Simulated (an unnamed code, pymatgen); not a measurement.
# From a powder pattern to the unit cell

Radiation: neutrons of λ = 1.594 Å. One phase. It contains Cs and Li.

The pattern is calculated, not measured: kinematic powder neutron diffraction, constant wavelength, bound coherent scattering lengths of natural elements, Lorentz factor 1/(sin² θ cos θ), nuclear scattering alone (pymatgen; isotropic B of 0.97 Å² (Cs) and 1.97 Å² (Li)). Listed are all lines between 5° and 65°, the first 20.

| 2θ (°) | I |
| --- | --- |
| 16.529 | 100.0 |
| 27.108 | 8.9 |
| 27.174 | 17.6 |
| 31.916 | 53.4 |
| 32.030 | 26.5 |
| 38.712 | 4.5 |
| 38.905 | 2.2 |
| 42.356 | 15.1 |
| 42.445 | 30.1 |
| 47.939 | 12.1 |
| 48.061 | 6.0 |
| 51.014 | 20.9 |
| 51.092 | 10.4 |
| 51.247 | 10.3 |
| 55.902 | 2.3 |
| 56.048 | 4.6 |
| 58.716 | 15.8 |
| 58.787 | 15.8 |
| 58.928 | 15.7 |
| 63.208 | 3.7 |

**Task.** Index the lines, give the cell and say what the absences tell of the space group.

A cell with tetragonal axes accounts for every line: 1/d² = (h² + k²)/a² + l²/c². Least squares over the listed lines gives 1/a² = 0.021617 and 1/c² = 0.010912 Å⁻².

| 2θ (°) | 1/d² obs | hkl | 1/d² calc |
| --- | --- | --- | --- |
| 16.529 | 0.03253 | 101 | 0.03253 |
| 27.108 | 0.08647 | 200 | 0.08647 |
| 27.174 | 0.08688 | 112 | 0.08688 |
| 31.916 | 0.11900 | 211 | 0.11900 |
| 32.030 | 0.11983 | 103 | 0.11983 |
| 38.712 | 0.17294 | 220 | 0.17293 |
| 38.905 | 0.17460 | 004 | 0.17459 |
| 42.356 | 0.20547 | 301 | 0.20546 |
| 42.445 | 0.20629 | 213 | 0.20629 |
| 47.939 | 0.25982 | 312 | 0.25982 |
| 48.061 | 0.26106 | 204 | 0.26106 |
| 51.014 | 0.29193 | 321 | 0.29193 |
| 51.092 | 0.29276 | 303 | 0.29276 |
| 51.247 | 0.29442 | 105 | 0.29442 |
| 55.902 | 0.34586 | 400 | 0.34587 |
| 56.048 | 0.34752 | 224 | 0.34753 |
| 58.716 | 0.37839 | 411 | 0.37840 |
| 58.787 | 0.37923 | 323 | 0.37923 |
| 58.928 | 0.38089 | 215 | 0.38089 |
| 63.208 | 0.43234 | 420 | 0.43233 |

Cell: a = 6.8015 Å, c = 9.5729 Å; volume 442.8 Å³.

All indices obey h+k+l=2n, so the lattice is body-centred (I). Further conditions: hk0: k=2n; hhl: 2h+l=4n (conditions on zones mark glide planes, those on rows screw axes). Only I4_1/amd has these absences.

The lines alone don't give the cell's content. In the model, 4 formula units of CsLi fill the cell, 55.4 Å³ a site, density 2.10 g/cm³.

Structure used (CsLi, I4_1/amd (no. 141, origin choice 1)):

```csv
site,atom,x,y,z
4a,Cs,0,0,0
4b,Li,0,0,1/2
```

The structure is made up (other elements in a known structure type) and was relaxed with DFT (PBE) in that symmetry; it need not be stable.

Run times and hardware (CsLi), all on 4 threads of Intel Xeon Platinum 8259CL at 2.50GHz (Skylake/Cascade Lake), shared host:

| program | run | level | atoms | k-mesh | cutoff | wall time |
| --- | --- | --- | --- | --- | --- | --- |
| pymatgen | neutron powder pattern | – | – | – | – | 2.2 s |
| unnamed code | cell relaxation | PBE | 4 | 6×6×6 | 420 eV | 15 s |

[Logs are printed without paths, hosts, clocks, repeated set-up lines and the standing remarks that a program may print on its own settings, such as how far it seeks lower states.]

[A formula made up here can match a known compound.]
